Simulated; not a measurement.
# InSe/InSe (GaSe type bilayer): the gap up the ladder of methods, part 2 of 2

What gap does each level of theory give for InSe/InSe (GaSe type bilayer), and in what time?

Density functionals, hybrids and G0W0, plane waves, PAW. Known limits of the many-body steps: finite bands, screening cutoff and k mesh; no spin-orbit coupling in G0W0; d shells not analysed.

So far. Step 3 (PBEsol+SOC on the 6×6×1 mesh): Over mesh and listed points the gap is 1.313 eV, from k = (0.150, 0.000, 0.000) to k = Γ. The least direct gap found is 1.346 eV, at k = Γ. On the 6×6×1 mesh alone the same run gives 1.320 eV, so that mesh misses an edge of PBEsol+SOC: 1.320 − 1.313 = +0.007 eV. PBEsol+SOC against PBEsol: 1.313 − 1.326 = −0.013 eV, with the same mesh, set of files (read in its fully relativistic form for the spin-orbit run) and cutoff, and both edges at the same k points.

### Step 5. G0W0@PBEsol, 6×6×1 mesh, 1133 empty bands, screening to 80 eV, PAW set soft_1 files

G0W0 replaces the xc potential by a self-energy built once from the orbitals of the start. Levels are corrected in the window of bands that the input names, at points of the mesh.

This step: G0W0 on PBEsol, plane waves, PAW; PAW set soft_1.

The input, input.yaml:

```yaml
crystal:
  lattice:
    - [3.9470669109, 0.0, 0.0]
    - [-1.9735334554, 3.4182602153, 0.0]
    - [0.0, 0.0, 51.7]
  atoms:
    - { symbol: In, position: [0.3333333333, 0.6666666667, 0.4407504161] }
    - { symbol: In, position: [0.3333333333, 0.6666666667, 0.3875115262] }
    - { symbol: Se, position: [0.6666666667, 0.3333333333, 0.4659187991] }
    - { symbol: Se, position: [0.6666666667, 0.3333333333, 0.3623337815] }
    - { symbol: In, position: [0.3333333333, 0.6666666667, 0.6124884738] }
    - { symbol: In, position: [0.3333333333, 0.6666666667, 0.5592495839] }
    - { symbol: Se, position: [0.6666666667, 0.3333333333, 0.6376662185] }
    - { symbol: Se, position: [0.6666666667, 0.3333333333, 0.5340812009] }
  periodic: [true, true, false]
kpoints:
  mp_grid: { grid: [6, 6, 1] }
hamiltonian:
  xc: pbesol
  pseudopotentials: { kind: paw, paw: { folder: soft_1 }, xc_functional: pbe }
scf:
  occupations: { method: fixed }
  convergence: { dr2_threshold: 1.0e-10 }
gw:
  n_empty_bands: 1133
  ecut_chi: 80.0
  qp_bands: [v2, c2]
  qp_kpoints: band_edges
  screening: { model: contour_deformation }
```

Started as:

```bash
$ dft run input.yaml --threads 2 --pin off --max-ram 92160MiB --backend cuda --events-out ev --progress --plain --runs-dir out --devices 1 --max-vram 13GiB
```

Numbers of over 12 decimals in the logs are rounded to 6 here.

The log of the run:

```text
GPUs: using 1 of 1 available (devices: 1).
[...]
GPU FFT provider: cuFFT
GPU libraries: cuBLAS 13.8.2, cuFFT 12.4.0, cuSOLVER 12.3.4
Crystal: 8 atoms, lattice volume = 697.542 Å³
Basis set: ecut = 420 eV, 13793 PW (Γ)
Bands: 70, of which v1, the nominal top of the filled ones, is band 58 counted from 1 (57 counted from 0)
Symmetry: 12 space group operations
[...]
k-points: 7 of 36 (time reversal used)
[...]
4    60     -2.7427    -7.8274    -3.5291   -11.8011  0.7703    -2.2932    -2.2981  root *
     6    57     -7.1118   -15.0393     1.3126   -13.1161  0.7513    -7.7321    -7.7223  root
     6    58     -6.9870   -16.9434     1.9364   -14.4389  0.7295    -7.5654    -7.5550  root
     6    59     -3.6737    -6.9861    -3.1835   -10.4863  0.7786    -3.3551    -3.3570  root
     6    60     -3.4881    -7.3149    -3.2203   -10.8770  0.7744    -3.1438    -3.1462  root
[key lines of the parts left out:]
SCF converged after 12 iterations
Free energy (F): -43802.459913 eV
Fermi energy:    -5.728872 eV
```

Run time: 2.2 min. Hardware: 1 × NVIDIA H100 80GB HBM3 (shared by 6 runs) with 2 threads of AMD EPYC 7R13 (Zen 3), shared host; peak memory 5 GiB.

This step gave:

| Item | Value |
| --- | --- |
| bands summed | 1191 |
| plane waves in the screening matrix | 1089 |
| G0W0 gap over the corrected points | 2.305 eV |
| k of the valence top | 0, 0.1667, 0 |
| k of the conduction bottom | 0, 0, 0 |
| starting gap on the mesh | 1.331 eV |
| Z at the valence top | 0.7528 |
| Z at the conduction bottom | 0.7793 |
| least direct G0W0 gap over the corrected points | 2.330 eV |

Over 6 of 7 irreducible mesh points the G0W0 gap is 2.305 eV, from k = (0.000, 0.167, 0.000) to k = Γ. The PBEsol gap of this run on the mesh is 1.331 eV. The two states that bound the G0W0 gap lie that far apart at the start, so the correction of the gap is 2.305 − 1.331 = +0.974 eV. The program's warnings for this run: eigensolver not converged.

### Step 6. All levels together

Each gap is the least one over the points named; times are wall times on shared hosts, not benchmarks. A G0W0 time includes the run's own self-consistent start. Runs with listed points see these and the mesh alone, so an edge that moves elsewhere is missed. Rows marked * are further runs, not shown as steps, whose inputs differ from the G0W0 step on the same start in the columns given; solver thresholds can differ too.

```tsv
level	mesh	files, cutoff	bands summed, screening	points	gap (eV)	valence top	conduction bottom	least direct gap (eV)	time
PBEsol	6×6×1	soft_1 PAW, 420 eV	-	mesh and path	1.326	(0.150, 0.000, 0.000)	Γ	1.388	9 s
PBEsol+SOC	6×6×1	soft_1 PAW, 420 eV	-	mesh and listed points	1.313	(0.150, 0.000, 0.000)	Γ	1.346	9 s
HSE06	6×6×1	soft_1 PAW, 420 eV	-	mesh and listed points	2.180	(0.150, 0.000, 0.000)	Γ	2.221	89 s
G0W0@PBEsol*	6×6×1	soft_1 PAW, 420 eV	520, 44 eV	6 of 7 irreducible mesh points	2.268	(0.000, 0.167, 0.000)	Γ	2.308	56 s
G0W0@PBEsol	6×6×1	soft_1 PAW, 420 eV	1191, 80 eV	6 of 7 irreducible mesh points	2.305	(0.000, 0.167, 0.000)	Γ	2.330	2.2 min
```

### Step 7. What came out

| Item | Value |
| --- | --- |
| PBEsol, over mesh and path | 1.326 eV |
| PBEsol+SOC, over mesh and listed points | 1.313 eV |
| HSE06, over mesh and listed points | 2.180 eV |
| G0W0@PBEsol (1191 bands, 6×6×1), over 6 of 7 irreducible mesh points | 2.305 eV |
| known limits | finite bands, screening cutoff and k mesh; no spin-orbit coupling in G0W0; d shells not analysed |

In words: The rows run from 1.313 eV (PBEsol+SOC) to 2.305 eV (G0W0@PBEsol (1191 bands, 6×6×1)). They differ in bands and screening cutoff of G0W0 and the points over which the gap was sought as well as in level, so only pairs that share these are like for like. PBEsol+SOC against PBEsol: 1.313 − 1.326 = −0.013 eV, with the same mesh, set of files (read in its fully relativistic form for the spin-orbit run) and cutoff, and both edges at the same k points. The spin-orbit run sees mesh and listed points alone, so its gap is an upper bound: the coupling can move an edge off these points, the more so as this crystal has no centre of inversion, and the change over the zone, its sign included where it is small, is not known. HSE06 against PBEsol: 2.180 − 1.326 = +0.854 eV, with the same mesh, files and cutoff, and both edges at the same k points. G0W0@PBEsol (1191 bands, 6×6×1) moves the gap of its own start on the mesh by 2.305 − 1.331 = +0.974 eV, between the same two levels. Over mesh and path, PBEsol puts the valence top at k = (0.150, 0.000, 0.000), where no G0W0 correction was computed. The G0W0 gap over the whole zone is therefore not known from this run; at its settings it can only be equal to or under the 2.305 eV found, and no correction is carried over from another point. For the start itself the gap is 1.326 eV over mesh and path and 1.331 eV on the mesh of the G0W0 run. What spin-orbit coupling does to the G0W0 levels was not computed, so no sum with the G0W0 gap is formed. For G0W0@PBEsol: from 520 bands and 44 eV to 1191 bands and 80 eV the gap moves by 2.305 − 2.268 = +0.037 eV; bands and screening cutoff rise together, so their parts are not told apart. Two runs can't test a law of convergence, so the limit is not known. For G0W0@PBEsol (1191 bands, 6×6×1): the program's warnings for this run: eigensolver not converged. The G0W0 runs are scalar-relativistic. One-shot GW is known to converge slowly in bands for compounds with shallow d shells. The cell holds In; the filling of the d shell and its place against the gap were not analysed here. No pair of G0W0 runs that differ in the mesh alone is shown (6×6×1 is a supercell whose nearest images lie 24 Å apart), so the error from the mesh is not known here. G0W0 is shown with one set of atomic data (soft_1 PAW), so the error from the files is not known here.

[Paths, hosts, dates, memory and timing lines, banners, echoed tables and standing remarks are left out of the program output.]

[Logs are printed without paths, hosts, clocks, repeated set-up lines and the standing remarks that a program may print on its own settings, such as how far it seeks lower states.]

[Runs of the session that timed out or met a known fault of the program may be left out.]

[Cells called generated may have been cut or substituted from an entry of the Crystallography Open Database or the Materials Project.]

[Hosts, paths, dates, database ids (printed as entryN), source tags and the programs' standing remarks are cut or masked in the printed files.]
